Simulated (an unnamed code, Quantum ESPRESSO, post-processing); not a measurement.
# Pt(100), 5 layers against a metal electrode, part 3 of 5

How does the Fermi level of Pt(100), 5 layers move as charge is added against a counter-electrode?

Quantum ESPRESSO 7.5; plane-wave DFT, PBE, GBRV ultrasoft pseudopotentials; geometry by the unnamed code with PAW datasets.

So far. Step 3 (Ground state: charge -0.023 e): Gauss's law asks for a slope of 180.95 q/A = -0.542 eV/Å in the gap; the run gives -0.541. Step 4 (Ground state: charge -0.0115 e): The electrode's potential over the Fermi level goes from 2.796 to 4.249 eV, the far face's from 5.696 to 5.691 eV.

### Step 5. SCF with pw.x

Contents of q2.in:

```
&control
  prefix = 'q2'
  outdir = './out'
  pseudo_dir = './pseudo'
  calculation = 'scf'
  tprnfor = .true.
/
&system
  ibrav = 0
  nat = 5
  ntyp = 1
  ecutwfc = 40
  ecutrho = 200
  occupations = 'smearing'
  smearing = 'mv'
  degauss = 0.02
  assume_isolated = 'esm'
  esm_bc = 'bc3'
  tot_charge = 0.0
/
&electrons
  conv_thr = 1e-08
  mixing_beta = 0.4
  electron_maxstep = 120
  mixing_mode = 'local-TF'
  startingpot = 'file'
/
ATOMIC_SPECIES
  Pt  195.0840  pt_pbe_v1.4.uspp.F.UPF
CELL_PARAMETERS angstrom
  2.77185858230000 0.00000000000000 0.00000000000000
  0.00000000000000 2.77185858230000 0.00000000000000
  0.00000000000000 0.00000000000000 22.84000000000000
ATOMIC_POSITIONS crystal
  Pt  0.000000000000 0.000000000000 -0.151450503044
  Pt  0.500000000000 0.500000000000 -0.065636142344
  Pt  0.000000000000 0.000000000000 0.020178218456
  Pt  0.500000000000 0.500000000000 0.108539365081
  Pt  -0.000000000000 0.000000000000 0.195233340172
K_POINTS automatic
  10 10 1 0 0 0
```

On the command line:

```sh
$ cp -r out/q1.save out/q2.save
$ OMP_NUM_THREADS=1 mpirun -n 4 pw.x -nk 4 -in q2.in > q2.out
```

What it wrote:

```text
[banner, memory and clock lines left out]
Program PWSCF v.7.5 starts
[...]
Message from routine setup:
[...]
number of electrons       =        80.00
     number of Kohn-Sham states=           48
     kinetic-energy cutoff     =      40.0000  Ry
     charge density cutoff     =     200.0000  Ry
[...]
number of k points=    21  Marzari-Vanderbilt smearing, width (Ry)=  0.0200
[...]
Dense  grid:    56591 G-vectors     FFT dimensions: (  24,  24, 200)
[...]
The initial density is read from file :
[...]
negative rho (up, down):  9.037E-01 0.000E+00
     Starting wfcs are   60 randomized atomic wfcs
[...]
negative rho (up, down):  9.047E-01 0.000E+00
[...]
estimated scf accuracy    <       5.94917157 Ry
[...]
negative rho (up, down):  9.045E-01 0.000E+00
[...]
estimated scf accuracy    <       1.25086892 Ry
[...]
negative rho (up, down):  9.044E-01 0.000E+00
[...]
estimated scf accuracy    <       0.01958255 Ry
[...]
negative rho (up, down):  9.043E-01 0.000E+00
[...]
estimated scf accuracy    <       0.00604778 Ry
[...]
negative rho (up, down):  9.038E-01 0.000E+00
[...]
estimated scf accuracy    <       0.00377950 Ry
[...]
negative rho (up, down):  9.036E-01 0.000E+00
[...]
estimated scf accuracy    <       0.01089892 Ry
[...]
negative rho (up, down):  9.031E-01 0.000E+00
[...]
estimated scf accuracy    <       0.00728433 Ry
[...]
negative rho (up, down):  9.033E-01 0.000E+00
[...]
estimated scf accuracy    <       0.00422411 Ry
[...]
negative rho (up, down):  9.037E-01 0.000E+00
[...]
estimated scf accuracy    <       0.00050032 Ry
[...]
negative rho (up, down):  9.036E-01 0.000E+00
[...]
estimated scf accuracy    <       0.00026086 Ry
[...]
negative rho (up, down):  9.034E-01 0.000E+00
[...]
estimated scf accuracy    <       0.00025472 Ry
[...]
negative rho (up, down):  9.034E-01 0.000E+00
[...]
estimated scf accuracy    <       0.00026500 Ry
[...]
negative rho (up, down):  9.037E-01 0.000E+00
[...]
estimated scf accuracy    <       0.00007669 Ry
[...]
negative rho (up, down):  9.036E-01 0.000E+00
[...]
estimated scf accuracy    <       0.00000371 Ry
[...]
negative rho (up, down):  9.037E-01 0.000E+00
[...]
estimated scf accuracy    <       0.00000134 Ry
[...]
negative rho (up, down):  9.038E-01 0.000E+00
[...]
estimated scf accuracy    <       0.00000336 Ry
[...]
negative rho (up, down):  9.038E-01 0.000E+00
[...]
estimated scf accuracy    <       0.00000361 Ry
[...]
negative rho (up, down):  9.038E-01 0.000E+00
[...]
estimated scf accuracy    <       0.00000012 Ry
[...]
negative rho (up, down):  9.038E-01 0.000E+00
[...]
estimated scf accuracy    <       0.00000003 Ry
[...]
negative rho (up, down):  9.038E-01 0.000E+00
[...]
estimated scf accuracy    <       0.00000005 Ry
[...]
negative rho (up, down):  9.038E-01 0.000E+00
[...]
estimated scf accuracy    <       0.00000001 Ry
[...]
negative rho (up, down):  9.038E-01 0.000E+00
[...]
estimated scf accuracy    <       0.00000001 Ry
[...]
negative rho (up, down):  9.038E-01 0.000E+00
[...]
the Fermi energy is    -5.7134 ev
!    total energy              =   -1053.34221931 Ry
     estimated scf accuracy    <          1.7E-09 Ry
     smearing contrib. (-TS)   =       0.00048420 Ry
     internal energy E=F+TS    =   -1053.34270351 Ry
[...]
one-electron contribution = -103128.56373826 Ry
     hartree contribution      =   51554.86289108 Ry
     xc contribution           =    -284.34399678 Ry
     ewald contribution        =   50804.70214045 Ry
     convergence has been achieved in  23 iterations
     negative rho (up, down):  9.038E-01 0.000E+00
[...]
Total force =     0.017495     Total SCF correction =     0.000358
[...]
```

Read from the output:

| Quantity | Value |
| --- | --- |
| Fermi energy | -5.713 eV |
| vacuum line at the lower end of the cell, over the Fermi level | 5.693 eV |
| slope of the potential above | 1.28e-5 eV/Å |
| vacuum line at the upper end of the cell, over the Fermi level | 5.713 eV |

The run needed 23 iterations to bring the estimated error under 1e-08 Ry.

The electrode's potential over the Fermi level goes from 4.249 to 5.713 eV, the far face's from 5.691 to 5.693 eV.

### Step 6. SCF with pw.x: charge 0.0115 e

q3.in is the input of step 5 with these lines changed:

```diff
@@ -1,3 +1,3 @@
 &control
-  prefix = 'q2'
+  prefix = 'q3'
   outdir = './out'
@@ -18,3 +18,3 @@
   esm_bc = 'bc3'
-  tot_charge = 0.0
+  tot_charge = 0.0115
 /
```

On the command line:

```sh
$ cp -r out/q2.save out/q3.save
$ OMP_NUM_THREADS=1 mpirun -n 4 pw.x -nk 4 -in q3.in > q3.out
```

What it wrote:

```text
[banner, memory and clock lines left out]
Program PWSCF v.7.5 starts
[...]
Message from routine setup:
[...]
number of electrons       =        79.99
     number of Kohn-Sham states=           48
     kinetic-energy cutoff     =      40.0000  Ry
     charge density cutoff     =     200.0000  Ry
[...]
number of k points=    21  Marzari-Vanderbilt smearing, width (Ry)=  0.0200
[...]
Dense  grid:    56591 G-vectors     FFT dimensions: (  24,  24, 200)
[...]
The initial density is read from file :
[...]
negative rho (up, down):  9.037E-01 0.000E+00
     Starting wfcs are   60 randomized atomic wfcs
[...]
negative rho (up, down):  9.046E-01 0.000E+00
[...]
estimated scf accuracy    <       5.93640844 Ry
[...]
negative rho (up, down):  9.045E-01 0.000E+00
[...]
estimated scf accuracy    <       1.32253379 Ry
[...]
negative rho (up, down):  9.045E-01 0.000E+00
[...]
estimated scf accuracy    <       0.02222439 Ry
[...]
negative rho (up, down):  9.044E-01 0.000E+00
[...]
estimated scf accuracy    <       0.00987194 Ry
[...]
negative rho (up, down):  9.039E-01 0.000E+00
[...]
estimated scf accuracy    <       0.00382022 Ry
[...]
negative rho (up, down):  9.036E-01 0.000E+00
[...]
estimated scf accuracy    <       0.01179446 Ry
[...]
negative rho (up, down):  9.031E-01 0.000E+00
[...]
estimated scf accuracy    <       0.00767312 Ry
[...]
negative rho (up, down):  9.033E-01 0.000E+00
[...]
estimated scf accuracy    <       0.00301134 Ry
[...]
negative rho (up, down):  9.037E-01 0.000E+00
[...]
estimated scf accuracy    <       0.00114009 Ry
[...]
negative rho (up, down):  9.035E-01 0.000E+00
[...]
estimated scf accuracy    <       0.00026057 Ry
[...]
negative rho (up, down):  9.035E-01 0.000E+00
[...]
estimated scf accuracy    <       0.00009782 Ry
[...]
negative rho (up, down):  9.035E-01 0.000E+00
[...]
estimated scf accuracy    <       0.00012920 Ry
[...]
negative rho (up, down):  9.036E-01 0.000E+00
[...]
estimated scf accuracy    <       0.00004785 Ry
[...]
negative rho (up, down):  9.036E-01 0.000E+00
[...]
estimated scf accuracy    <       0.00005859 Ry
[...]
negative rho (up, down):  9.036E-01 0.000E+00
[...]
estimated scf accuracy    <       0.00017089 Ry
[...]
negative rho (up, down):  9.037E-01 0.000E+00
[...]
estimated scf accuracy    <       0.00001490 Ry
[...]
negative rho (up, down):  9.037E-01 0.000E+00
[...]
estimated scf accuracy    <       0.00002179 Ry
[...]
negative rho (up, down):  9.038E-01 0.000E+00
[...]
estimated scf accuracy    <       0.00001964 Ry
[...]
negative rho (up, down):  9.038E-01 0.000E+00
[...]
estimated scf accuracy    <       0.00000078 Ry
[...]
negative rho (up, down):  9.038E-01 0.000E+00
[...]
estimated scf accuracy    <       0.00000056 Ry
[...]
negative rho (up, down):  9.038E-01 0.000E+00
[...]
estimated scf accuracy    <       0.00000021 Ry
[...]
negative rho (up, down):  9.039E-01 0.000E+00
[...]
estimated scf accuracy    <       0.00000005 Ry
[...]
negative rho (up, down):  9.039E-01 0.000E+00
[...]
the Fermi energy is    -7.1904 ev
!    total energy              =   -1053.33676435 Ry
     estimated scf accuracy    <          3.0E-09 Ry
     smearing contrib. (-TS)   =       0.00045864 Ry
     internal energy E=F+TS    =   -1053.33722299 Ry
[...]
one-electron contribution = -103119.88508117 Ry
     hartree contribution      =   51546.18436044 Ry
     xc contribution           =    -284.33864270 Ry
     ewald contribution        =   50804.70214045 Ry
     convergence has been achieved in  23 iterations
     negative rho (up, down):  9.039E-01 0.000E+00
[...]
Total force =     0.017578     Total SCF correction =     0.000391
[...]
```

Read from the output:

```
Fermi energy                                                   : -7.190 eV
vacuum line at the lower end of the cell, over the Fermi level : 5.692 eV
slope of the potential above                                   : 0.2706 eV/Å
vacuum line at the upper end of the cell, over the Fermi level : 7.190 eV
```

The electrode's potential over the Fermi level goes from 5.713 to 7.190 eV, the far face's from 5.693 to 5.692 eV.

### Step 7. Self-consistent run: charge 0.023 e

q4.in is the input of step 6 with these lines changed:

```diff
@@ -1,3 +1,3 @@
 &control
-  prefix = 'q3'
+  prefix = 'q4'
   outdir = './out'
@@ -18,3 +18,3 @@
   esm_bc = 'bc3'
-  tot_charge = 0.0115
+  tot_charge = 0.023
 /
```

On the command line:

```sh
$ cp -r out/q3.save out/q4.save
$ OMP_NUM_THREADS=1 mpirun -n 4 pw.x -nk 4 -in q4.in > q4.out
```

What it wrote:

```text
[banner, memory and clock lines left out]
Program PWSCF v.7.5 starts
[...]
Message from routine setup:
[...]
number of electrons       =        79.98
     number of Kohn-Sham states=           48
     kinetic-energy cutoff     =      40.0000  Ry
     charge density cutoff     =     200.0000  Ry
[...]
number of k points=    21  Marzari-Vanderbilt smearing, width (Ry)=  0.0200
[...]
Dense  grid:    56591 G-vectors     FFT dimensions: (  24,  24, 200)
[...]
The initial density is read from file :
[...]
negative rho (up, down):  9.037E-01 0.000E+00
     Starting wfcs are   60 randomized atomic wfcs
[...]
negative rho (up, down):  9.046E-01 0.000E+00
[...]
estimated scf accuracy    <       5.96772099 Ry
[...]
negative rho (up, down):  9.045E-01 0.000E+00
[...]
estimated scf accuracy    <       1.35404757 Ry
[...]
negative rho (up, down):  9.045E-01 0.000E+00
[...]
estimated scf accuracy    <       0.02149344 Ry
[...]
negative rho (up, down):  9.043E-01 0.000E+00
[...]
estimated scf accuracy    <       0.00790044 Ry
[...]
negative rho (up, down):  9.039E-01 0.000E+00
[...]
estimated scf accuracy    <       0.00384474 Ry
[...]
negative rho (up, down):  9.036E-01 0.000E+00
[...]
estimated scf accuracy    <       0.01163228 Ry
[...]
negative rho (up, down):  9.032E-01 0.000E+00
[...]
estimated scf accuracy    <       0.00729017 Ry
[...]
negative rho (up, down):  9.033E-01 0.000E+00
[...]
estimated scf accuracy    <       0.00351731 Ry
[...]
negative rho (up, down):  9.037E-01 0.000E+00
[...]
estimated scf accuracy    <       0.00079726 Ry
[...]
negative rho (up, down):  9.034E-01 0.000E+00
[...]
estimated scf accuracy    <       0.00020358 Ry
[...]
negative rho (up, down):  9.034E-01 0.000E+00
[...]
estimated scf accuracy    <       0.00007067 Ry
[...]
negative rho (up, down):  9.036E-01 0.000E+00
[...]
estimated scf accuracy    <       0.00001791 Ry
[...]
negative rho (up, down):  9.036E-01 0.000E+00
[...]
estimated scf accuracy    <       0.00003178 Ry
[...]
negative rho (up, down):  9.038E-01 0.000E+00
[...]
estimated scf accuracy    <       0.00001335 Ry
[...]
negative rho (up, down):  9.038E-01 0.000E+00
[...]
estimated scf accuracy    <       0.00001292 Ry
[...]
negative rho (up, down):  9.039E-01 0.000E+00
[...]
estimated scf accuracy    <       0.00000170 Ry
[...]
negative rho (up, down):  9.038E-01 0.000E+00
[...]
estimated scf accuracy    <       0.00000671 Ry
[...]
negative rho (up, down):  9.038E-01 0.000E+00
[...]
estimated scf accuracy    <       0.00000443 Ry
[...]
negative rho (up, down):  9.039E-01 0.000E+00
[...]
estimated scf accuracy    <       0.00000187 Ry
[...]
negative rho (up, down):  9.039E-01 0.000E+00
[...]
estimated scf accuracy    <       0.00000409 Ry
[...]
negative rho (up, down):  9.039E-01 0.000E+00
[...]
estimated scf accuracy    <       0.00000022 Ry
[...]
negative rho (up, down):  9.039E-01 0.000E+00
[...]
estimated scf accuracy    <       0.00000005 Ry
[...]
negative rho (up, down):  9.039E-01 0.000E+00
[...]
estimated scf accuracy    <       0.00000003 Ry
[...]
negative rho (up, down):  9.039E-01 0.000E+00
[...]
the Fermi energy is    -8.6761 ev
!    total energy              =   -1053.33005893 Ry
     estimated scf accuracy    <          3.7E-09 Ry
     smearing contrib. (-TS)   =       0.00043511 Ry
     internal energy E=F+TS    =   -1053.33049404 Ry
[...]
one-electron contribution = -103111.15751417 Ry
     hartree contribution      =   51537.45811537 Ry
     xc contribution           =    -284.33323569 Ry
     ewald contribution        =   50804.70214045 Ry
     convergence has been achieved in  24 iterations
     negative rho (up, down):  9.039E-01 0.000E+00
[...]
Total force =     0.017713     Total SCF correction =     0.000296
[...]
```

This step gave:

| Quantity | Value |
| --- | --- |
| Fermi energy | -8.676 eV |
| vacuum line at the lower end of the cell, over the Fermi level | 5.693 eV |
| slope of the potential above | 0.5412 eV/Å |
| vacuum line at the upper end of the cell, over the Fermi level | 8.676 eV |

The electrode's potential over the Fermi level goes from 7.190 to 8.676 eV, the far face's from 5.692 to 5.693 eV.

### Step 8. Self-consistent run: charge 0.0461 e

q5.in is the input of step 7 with these lines changed:

```diff
@@ -1,3 +1,3 @@
 &control
-  prefix = 'q4'
+  prefix = 'q5'
   outdir = './out'
@@ -18,3 +18,3 @@
   esm_bc = 'bc3'
-  tot_charge = 0.023
+  tot_charge = 0.0461
 /
```

On the command line:

```sh
$ cp -r out/q4.save out/q5.save
$ OMP_NUM_THREADS=1 mpirun -n 4 pw.x -nk 4 -in q5.in > q5.out
```

What it wrote:

```text
[banner, memory and clock lines left out]
Program PWSCF v.7.5 starts
[...]
Message from routine setup:
[...]
number of electrons       =        79.95
     number of Kohn-Sham states=           48
     kinetic-energy cutoff     =      40.0000  Ry
     charge density cutoff     =     200.0000  Ry
[...]
number of k points=    21  Marzari-Vanderbilt smearing, width (Ry)=  0.0200
[...]
Dense  grid:    56591 G-vectors     FFT dimensions: (  24,  24, 200)
[...]
The initial density is read from file :
[...]
negative rho (up, down):  9.036E-01 0.000E+00
     Starting wfcs are   60 randomized atomic wfcs
[...]
negative rho (up, down):  9.052E-01 0.000E+00
[...]
estimated scf accuracy    <      16.41761842 Ry
[...]
negative rho (up, down):  9.055E-01 0.000E+00
[...]
estimated scf accuracy    <       0.97640761 Ry
[...]
negative rho (up, down):  9.057E-01 0.000E+00
[...]
estimated scf accuracy    <       0.09792475 Ry
[...]
negative rho (up, down):  9.056E-01 0.000E+00
[...]
estimated scf accuracy    <       0.02691464 Ry
[...]
negative rho (up, down):  9.047E-01 0.000E+00
[...]
estimated scf accuracy    <       0.01277107 Ry
[...]
negative rho (up, down):  9.037E-01 0.000E+00
[...]
estimated scf accuracy    <       0.04010862 Ry
[...]
negative rho (up, down):  9.027E-01 0.000E+00
[...]
estimated scf accuracy    <       0.01504169 Ry
[...]
negative rho (up, down):  9.028E-01 0.000E+00
[...]
estimated scf accuracy    <       0.00505867 Ry
[...]
negative rho (up, down):  9.034E-01 0.000E+00
[...]
estimated scf accuracy    <       0.00734859 Ry
[...]
negative rho (up, down):  9.038E-01 0.000E+00
[...]
estimated scf accuracy    <       0.00171461 Ry
[...]
negative rho (up, down):  9.032E-01 0.000E+00
[...]
estimated scf accuracy    <       0.00043385 Ry
[...]
negative rho (up, down):  9.031E-01 0.000E+00
[...]
estimated scf accuracy    <       0.00041900 Ry
[...]
negative rho (up, down):  9.034E-01 0.000E+00
[...]
estimated scf accuracy    <       0.00046475 Ry
[...]
negative rho (up, down):  9.034E-01 0.000E+00
[...]
estimated scf accuracy    <       0.00105842 Ry
[...]
negative rho (up, down):  9.038E-01 0.000E+00
[...]
estimated scf accuracy    <       0.00003917 Ry
[...]
negative rho (up, down):  9.038E-01 0.000E+00
[...]
estimated scf accuracy    <       0.00003766 Ry
[...]
negative rho (up, down):  9.039E-01 0.000E+00
[...]
estimated scf accuracy    <       0.00000425 Ry
[...]
negative rho (up, down):  9.039E-01 0.000E+00
[...]
estimated scf accuracy    <       0.00000101 Ry
[...]
negative rho (up, down):  9.039E-01 0.000E+00
[...]
estimated scf accuracy    <       0.00000116 Ry
[...]
negative rho (up, down):  9.039E-01 0.000E+00
[...]
estimated scf accuracy    <       0.00000075 Ry
[...]
negative rho (up, down):  9.040E-01 0.000E+00
[...]
estimated scf accuracy    <       0.00000030 Ry
[...]
negative rho (up, down):  9.040E-01 0.000E+00
[...]
estimated scf accuracy    <       0.00000002 Ry
[...]
negative rho (up, down):  9.040E-01 0.000E+00
[...]
estimated scf accuracy    <       0.00000002 Ry
[...]
negative rho (up, down):  9.040E-01 0.000E+00
[...]
the Fermi energy is   -11.6858 ev
!    total energy              =   -1053.31277792 Ry
     estimated scf accuracy    <          1.9E-09 Ry
     smearing contrib. (-TS)   =       0.00039456 Ry
     internal energy E=F+TS    =   -1053.31317248 Ry
[...]
one-electron contribution = -103093.46121460 Ry
     hartree contribution      =   51519.76789639 Ry
     xc contribution           =    -284.32199471 Ry
     ewald contribution        =   50804.70214045 Ry
     convergence has been achieved in  24 iterations
     negative rho (up, down):  9.040E-01 0.000E+00
[...]
Total force =     0.017887     Total SCF correction =     0.000361
[...]
```

Numbers from this step:

```
Fermi energy                                                   : -11.69 eV
vacuum line at the lower end of the cell, over the Fermi level : 5.690 eV
slope of the potential above                                   : 1.085 eV/Å
vacuum line at the upper end of the cell, over the Fermi level : 11.68 eV
```

The electrode's potential over the Fermi level goes from 8.676 to 11.685 eV, the far face's from 5.693 to 5.690 eV.

Gauss's law asks for a slope of 180.95 q/A = 1.086 eV/Å in the gap; the run gives 1.085.

Each curve counts from the Fermi level of its own run.

The potential energy (potential at -0.023 e) oscillates, so the rows of the table below give means over windows of 2 Å about each position, cut where the curve ends. Its maxima inside the range that stand out by 2 % of the span (Å: eV): -2.5: -2.34, -0.6: -2.75, 1.5: -1.96, 3.4: -2.15, 6.6: 5.20. Its minima: -3.4: -20.9, -1.5: -21.3, 0.5: -21.4, 2.5: -21.2, 4.5: -20.9.

The runs together. Potential energy against z; means over each step:

| z (Å) | potential at -0.023 e (eV) | potential at -0.0115 e (eV) | potential at 0 e (eV) | potential at 0.0115 e (eV) | potential at 0.023 e (eV) | potential at 0.0461 e (eV) |
| --- | --- | --- | --- | --- | --- | --- |
| -10.42 | 5.70 | 5.69 | 5.69 | 5.69 | 5.69 | 5.69 |
| -8.42 | 5.70 | 5.69 | 5.69 | 5.69 | 5.69 | 5.69 |
| -6.42 | 5.65 | 5.64 | 5.64 | 5.64 | 5.64 | 5.64 |
| -4.42 | -3.67 | -3.67 | -3.67 | -3.67 | -3.67 | -3.67 |
| -2.42 | -12.3 | -12.3 | -12.3 | -12.3 | -12.3 | -12.3 |
| -0.42 | -12.6 | -12.6 | -12.6 | -12.6 | -12.6 | -12.6 |
| 1.58 | -11.8 | -11.8 | -11.8 | -11.8 | -11.8 | -11.8 |
| 3.58 | -12.0 | -12.0 | -12.0 | -12.0 | -12.0 | -12.0 |
| 5.58 | -1.62 | -1.58 | -1.54 | -1.50 | -1.45 | -1.36 |
| 7.58 | 4.83 | 5.25 | 5.68 | 6.12 | 6.57 | 7.50 |
| 9.58 | 3.79 | 4.75 | 5.71 | 6.69 | 7.68 | 9.69 |

### Step 9. Potential against charge, and the capacitance

Read from the output:

```
mean capacitance (straight-line fit) : 1.621 μF/cm²
effective gap ε₀/C                   : 5.463 Å
```

Table of electrode's potential less the Fermi level by charge of the slab:

| charge of the slab (1e13 e/cm²) | electrode's potential less the Fermi level (eV) |
| --- | --- |
| -2.99 | 2.80 |
| -1.50 | 4.25 |
| 0.00 | 5.71 |
| 1.50 | 7.19 |
| 2.99 | 8.68 |
| 6.00 | 11.7 |

The differential capacitance by charge of the slab:

| charge of the slab (1e13 e/cm²) | differential capacitance (μF/cm²) |
| --- | --- |
| -2.25 | 1.65 |
| -0.75 | 1.64 |
| 0.75 | 1.62 |
| 2.25 | 1.61 |
| 4.50 | 1.60 |

(Part 3 of 5 ends here.)

[Logs are printed without paths, hosts, clocks, repeated set-up lines and the standing remarks that a program may print on its own settings, such as how far it seeks lower states.]

[Hosts, paths, dates, database ids (printed as entryN), source tags and the programs' standing remarks are cut or masked in the printed files.]

[Maps of the electrostatic potential energy from the unnamed code leave out the sawtooth potential of an applied field or a dipole correction, so their vacuum need not be flat; planar profiles and work functions include it.]
